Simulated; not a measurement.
# Quasiparticle gap of BP (honeycomb monolayer), part 2 of 2

How far does one-shot GW move the PBE gap of BP (honeycomb monolayer)?

PBE, then G0W0 on it, plane waves, PAW. Known limits of the many-body steps: finite bands, screening cutoff and k mesh; no spin-orbit coupling in G0W0; screening cutoff under 40 eV in some runs; crude mesh.

So far. Step 2 (The PBE band structure): Over mesh and path the gap is 0.893 eV, direct, at k = (0.333, 0.333, 0.000). The program's warnings for this run: structure snapped to symmetry; xc potential rough in thin density.

In doubt: masses and optical values from hybrid runs of this build are listed as unsure (in some of the runs), which bears on the screening that GW takes from such a start.

### 3. The quasiparticle correction

G0W0 replaces the xc potential by a self-energy built once from the orbitals of the start. Levels are corrected in the window of bands that the input names, at points of the mesh.

This step: G0W0 on PBE, plane waves, PAW; PAW set soft_1.

File input.yaml:

```yaml
crystal:
  lattice:
    - [3.2134492997, 0.0, 0.0]
    - [-1.6067246498, 2.7829287273, 0.0]
    - [0.0, 0.0, 23.2]
  atoms:
    - { symbol: B, position: [0.3333333333, 0.6666666667, 0.4999992744] }
    - { symbol: P, position: [0.6666666667, 0.3333333333, 0.5000007256] }
  periodic: [true, true, false]
kpoints:
  mp_grid: { grid: [6, 6, 1] }
hamiltonian:
  xc: pbe
  pseudopotentials: { kind: paw, paw: { folder: soft_1 } }
scf:
  occupations: { method: fixed }
  convergence: { dr2_threshold: 1.0e-10 }
gw:
  n_empty_bands: 402
  ecut_chi: 90.0
  qp_bands: [v2, c2]
  qp_kpoints: band_edges
  screening: { model: contour_deformation }
```

On the command line:

```console
$ dft run input.yaml --threads 4 --pin off --max-ram 17510MiB --backend cpu --events-out ev --progress --plain --runs-dir out
```

Numbers of over 12 decimals in the logs are rounded to 6 here.

The program printed:

```text
[...]
Crystal: 2 atoms, lattice volume = 207.473 Å³
Basis set: ecut = 420 eV, 4085 PW (Γ)
Bands: 8, of which v1, the nominal top of the filled ones, is band 4 counted from 1 (3 counted from 0)
Symmetry: 12 space group operations
[...]
k-points: 7 of 36 (time reversal used)
[...]
SCF iter   1: F=—  HF=-912.465675 eV  |F-HF|=—  |Δ(HF+E_count)|=         —  Δρ=3.05e-2  dr2=2.31e0  ethr=3.10e-3  ⟨swp⟩=7.6  Hψ=517  notcnv=0  defer=13
[...]
SCF iter   9: F=-911.674686 eV  HF=-911.674686 eV  |F-HF|=6.37e-12  |Δ(HF+E_count)|=  8.30e-12  Δρ=1.16e-7  dr2=1.83e-11  ethr=1.25e-12  ⟨swp⟩=11.1  Hψ=469  notcnv=0
SCF 1 converged in 9 iterations: F = -911.674686 eV  dr2 = 1.83e-11
[...]
NSCF: frozen V_eff on 7 k-points
G₀W₀ screening: q 1/7
[... further progress lines ...]
SCF converged after 9 iterations
Free energy (F): -911.674686 eV
[...]
Internal energy: -911.674686 eV  (E = F + TS)
E sigma→0 (E₀):  -911.674686 eV
Fermi energy:    -5.113835 eV
[...]
--- Band table (eV; the first three rows and the last of 7) ---
[...]
° read free of the cell's end (the report's vacuum.weakly_bound_levels)
--- G₀W₀: contour deformation, 7 samples at zero and on the imaginary axis and 2 off it, 36 q-points, 402 empty bands' worth ---
  eigenvalues of the whole cell's RPA ε∞ on this k-mesh (on a slab, of 1 + 4πα/V) = 1.1058, 7.3137, 7.3137; static W/v taken at q = 0 is 0.383268
  gw.qp_kpoints: band_edges: 5 of 7 stored k-points solved, in 1 pass; an edge of the gap read off the rows below is read off those points alone
    valence top: of the k-points left out ik 5 came nearest to being solved in a further pass, in band 4 (counted from 1, as in the quasiparticle table): it holds the edge there only if its correction is more favourable than any solved in that band by at least 1.232 eV; those differ by 0.076 eV
    conduction bottom: of the k-points left out ik 5 came nearest to being solved in a further pass, in band 5 (counted from 1, as in the quasiparticle table): it holds the edge there only if its correction is more favourable than any solved in that band by at least 0.918 eV; those differ by 0.444 eV
  `?` marks the rows in doubt; gw_qp.tsv's column doubts and the gw_qp event give each row's grounds
    ik  band        ε_KS         Σx   Σc(E_QP)       V_xc       Z   E_QP_lin       E_QP  E_QP is
     0     3     -6.7859   -17.7456     2.2581   -15.1305  0.6137    -7.1635    -7.1428  root
     0     4     -6.7859   -17.7456     2.2581   -15.1305  0.6137    -7.1635    -7.1428  root
     0     5     -1.3602    -1.6845    -2.5741    -4.2401  0.6978    -1.3787    -1.3788  root
     0     6     -0.4725    -7.7077    -5.0109   -13.2103  0.6051     0.0676     0.0191  root
     1     3     -8.5830   -18.1599     2.9427   -14.8583  0.5771    -8.9656    -8.9418  root ?
     1     4     -7.4604   -17.7247     2.4695   -14.8858  0.6057    -7.8534    -7.8298  root
     1     5     -1.1761    -6.8565    -4.5535   -11.8204  0.6183    -0.7358    -0.7657  root
     1     6     -0.7590    -2.3249    -2.8158    -5.1824  0.6866    -0.7171    -0.7173  root
     2     3     -8.4023   -17.9176     2.8570   -14.6729  0.5899    -8.8152    -8.7900  root ?
     2     4     -7.5021   -14.0066     2.2693   -11.4192  0.5493    -7.8416    -7.8202  root ?
     2     5     -1.9618    -7.7046    -4.6126   -12.7427  0.6196    -1.5044    -1.5363  root
     2     6     -1.5949    -6.7885    -4.7158   -11.6924  0.5435    -1.4021    -1.4069  root ?
     3     3     -8.7692   -18.0237     3.0135   -14.6132  0.5887    -9.1938    -9.1662  root ?
     3     4     -6.1702   -13.6861     1.3428   -12.0156  0.5969    -6.5152    -6.4978  root ?
     3     5     -3.6518    -7.1308    -3.5520   -10.8846  0.6189    -3.4444    -3.4500  root
     3     6     -2.2866    -7.7450    -4.5315   -12.6894  0.6188    -1.8459    -1.8736  root
     6     3    -11.3844   -17.5540     4.0247   -13.2274  0.5078   -11.7096   -11.6862  root ?
     6     4     -5.1138   -13.7042     0.6809   -12.7303  0.6142    -5.4194    -5.4068  root
     6     5     -4.2335    -7.4720    -3.3237   -11.0068  0.6167    -4.0164    -4.0224  root
     6     6      1.2594    -3.4067    -4.2323    -7.7591  0.6798     1.3806     1.3794  root
```

Run time: 91 s. Hardware: 4 threads of Arm Neoverse V1, shared host; peak memory 2.7 GiB.

This step gave:

```yaml
bands_summed: 406
plane_waves_in_the_screening_matrix: 425
q_points_in_the_mesh: 36
g0w0_gap_over_the_corrected_points: 1.384 eV
k_of_the_valence_top: 0.3333, 0.3333, 0
k_of_the_conduction_bottom: 0.3333, 0.3333, 0
starting_gap_on_the_mesh: 0.8803 eV
z_at_the_valence_top: 0.6142
z_at_the_conduction_bottom: 0.6167
least_direct_g0w0_gap_over_the_corrected_points: 1.384 eV
```

Over 5 of 7 irreducible mesh points the G0W0 gap is 1.384 eV, direct, at k = (0.333, 0.333, 0.000). The PBE gap of this run on the mesh is 0.880 eV. The two states that bound the G0W0 gap lie that far apart at the start, so the correction of the gap is 1.384 − 0.880 = +0.504 eV. The start of this run differs from the step before in mesh (9×9×1 and 6×6×1). The program's warnings for this run: structure snapped to symmetry. The program marks 7 of the 20 corrected levels as in doubt (Z under floor), neither edge state among them.

Labels follow the order of the start: v1 is the top filled band, c1 the lowest empty one; levels that stay degenerate share a row, the window can cut a multiplet, doubted levels are not marked in this list, bands outside the window were not corrected, and the list may be a part of the corrected levels. Levels before and after the correction, in eV, zero at the valence-band top of each column:

|  | conduction bottom | valence top |
| --- | --- | --- |
| Kohn-Sham | 0.88 | 0.00 |
| G0W0 | 1.38 | 0.00 |

|  | level | occupation | energy (eV) |
| --- | --- | --- | --- |
| Kohn-Sham | (0.333 0.333 0) v2 | 2 | -6.271 |
| Kohn-Sham | (0.333 0.333 0) v1 | 2 | 0.000 |
| Kohn-Sham | (0.333 0.333 0) c1 | 0 | 0.880 |
| Kohn-Sham | (0.333 0.333 0) c2 | 0 | 6.373 |
| G0W0 | (0.333 0.333 0) v2 | 2 | -6.279 |
| G0W0 | (0.333 0.333 0) v1 | 2 | 0.000 |
| G0W0 | (0.333 0.333 0) c1 | 0 | 1.384 |
| G0W0 | (0.333 0.333 0) c2 | 0 | 6.786 |

The parts of the quasiparticle energy for the two states that bound the G0W0 gap, in eV on the run's own scale (QP = start + Σx + Σc − Vxc, with Σc at the quasiparticle energy):

| edge | k | band | start | Σx | Σc | Vxc | Z | QP |
| --- | --- | --- | --- | --- | --- | --- | --- | --- |
| valence top | (0.333, 0.333, 0.000) | 4 | −5.114 | −13.704 | 0.681 | −12.730 | 0.614 | −5.407 |
| conduction bottom | (0.333, 0.333, 0.000) | 5 | −4.234 | −7.472 | −3.324 | −11.007 | 0.617 | −4.022 |

### 4. Side by side

Each gap is the least one over the points named; times are wall times on shared hosts, not benchmarks. A G0W0 time includes the run's own self-consistent start. Rows marked * are further runs, not shown as steps, whose inputs differ from the G0W0 step on the same start in the columns given; solver thresholds can differ too.

| level | mesh | files, cutoff | bands summed, screening | points | gap (eV) | valence top | conduction bottom | least direct gap (eV) | time |
| --- | --- | --- | --- | --- | --- | --- | --- | --- | --- |
| PBE | 9×9×1 | soft_1 PAW, 420 eV | - | mesh and path | 0.893 | (0.333, 0.333, 0.000) | (0.333, 0.333, 0.000) | 0.893 | 2.5 s |
| G0W0@PBE* | 6×6×1 | soft_1 PAW, 420 eV | 70, 27 eV | 6 of 7 irreducible mesh points | 1.355 | (0.333, 0.333, 0.000) | (0.333, 0.333, 0.000) | 1.355 | 5.5 s |
| G0W0@PBE* | 6×6×1 | soft_1 PAW, 420 eV | 190, 54 eV | 5 of 7 irreducible mesh points | 1.370 | (0.333, 0.333, 0.000) | (0.333, 0.333, 0.000) | 1.370 | 20 s |
| G0W0@PBE | 6×6×1 | soft_1 PAW, 420 eV | 406, 90 eV | 5 of 7 irreducible mesh points | 1.384 | (0.333, 0.333, 0.000) | (0.333, 0.333, 0.000) | 1.384 | 91 s |
| G0W0@PBE* | 6×6×1 | soft_1 PAW, 420 eV | 742, 135 eV | 5 of 7 irreducible mesh points | 1.394 | (0.333, 0.333, 0.000) | (0.333, 0.333, 0.000) | 1.394 | 5.4 min |
| G0W0@PBE* | 9×9×1 | soft_1 PAW, 420 eV | 190, 54 eV | 8 of 12 irreducible mesh points | 1.535 | (0.333, 0.333, 0.000) | (0.333, 0.333, 0.000) | 1.535 | 53 s |
| G0W0@PBE* | 3×3×1 | soft_1 PAW, 420 eV | 190, 54 eV | all 3 irreducible mesh points | 0.898 | (0.333, 0.333, 0.000) | (0.333, 0.333, 0.000) | 0.898 | 6.9 s |

### 5. Results

```yaml
pbe_gap_over_mesh_and_path: 0.893 eV, direct, at k = (0.333, 0.333, 0.000)
g0w0_pbe_gap_over_5_of_7_irreducible_mesh_points: 1.384 eV, direct, at k = (0.333, 0.333, 0.000)
estimated_limit_in_bands_and_cutoff_on_this_mesh: 1.406 eV
gw_settings: 6×6×1 mesh, 402 empty bands, screening to 90 eV, PAW set soft_1 files
known_limits: finite bands, screening cutoff and k mesh; no spin-orbit coupling in G0W0; screening cutoff under 40 eV in some runs; crude mesh
```

**Reading.** Over 5 of 7 irreducible mesh points the G0W0 gap is 1.384 eV, direct, at k = (0.333, 0.333, 0.000). The PBE gap of this run on the mesh is 0.880 eV. The two states that bound the G0W0 gap lie that far apart at the start, so the correction of the gap is 1.384 − 0.880 = +0.504 eV. The valence state moves by −5.407 − (−5.114) = −0.293 eV and the conduction state by −4.022 − (−4.234) = +0.212 eV, on the run's own scale; with 70 bands the edge states move by +0.155 and +0.630 eV, so the split between the edges depends on the bands and cutoff. Both edges that PBE shows over mesh and path lie at k points where levels were corrected. Levels at other points were not corrected, so a lower G0W0 gap elsewhere in the zone is not ruled out. From 70 bands and 27 eV to 742 bands and 135 eV the gap moves by 1.394 − 1.355 = +0.039 eV (rung by rung 1.355, 1.370, 1.384, 1.394 eV); bands and screening cutoff rise together, so their parts are not told apart. A line in one over the bands through the two highest rungs gives 1.394 + (1.394 − 1.384) × 406 / (742 − 406) = 1.406 eV, and through the pair below 1.384 + (1.384 − 1.370) × 190 / (406 − 190) = 1.396 eV. The two agree within 0.03 eV and the same two states bound the gap in each rung, so 1.406 eV is taken as an estimate of the limit on this mesh. With the 9×9×1 mesh in place of the 6×6×1 mesh and all else as in the G0W0@PBE row with 190 bands, the gap differs by 1.535 − 1.370 = +0.165 eV, and that of the start by 0.893 − 0.880 = +0.013 eV. With the 3×3×1 mesh in place of the 6×6×1 mesh and all else as in the G0W0@PBE row with 190 bands, the gap differs by 0.898 − 1.370 = −0.472 eV, and that of the start by 0.776 − 0.880 = −0.104 eV. G0W0 on other starts in this series, not shown as steps and not all at these settings: 1.833 eV on HSE06 (6×6×1, soft_1 PAW, 190 bands, 54 eV). For the G0W0 step: the program's warnings for this run: structure snapped to symmetry. The program marks 7 of the 20 corrected levels as in doubt (Z under floor), neither edge state among them. For the further run with 70 bands on the 6×6×1 mesh, the program warns: structure snapped to symmetry. For the further run with 190 bands on the 6×6×1 mesh, the program warns: structure snapped to symmetry. For the further run with 742 bands on the 6×6×1 mesh, the program warns: structure snapped to symmetry. For the further run with 190 bands on the 9×9×1 mesh, the program warns: structure snapped to symmetry. For the further run with 190 bands on the 3×3×1 mesh, the program warns: structure snapped to symmetry. The G0W0 runs are scalar-relativistic. G0W0 is shown with one set of atomic data (soft_1 PAW), so the error from the files is not known here. A screening cutoff under 40 eV is crude: G0W0@PBE with 70 bands at 27 eV. The 3×3×1 mesh is crude for this cell: the images of its supercell lie only 10 Å apart.

[Paths, hosts, dates, memory and timing lines, banners, echoed tables and standing remarks are left out of the program output.]

[Logs are printed without paths, hosts, clocks, repeated set-up lines and the standing remarks that a program may print on its own settings, such as how far it seeks lower states.]

[Runs of the session that timed out or met a known fault of the program may be left out.]

[Cells called generated may have been cut or substituted from an entry of the Crystallography Open Database or the Materials Project.]

[Hosts, paths, dates, database ids (printed as entryN), source tags and the programs' standing remarks are cut or masked in the printed files.]
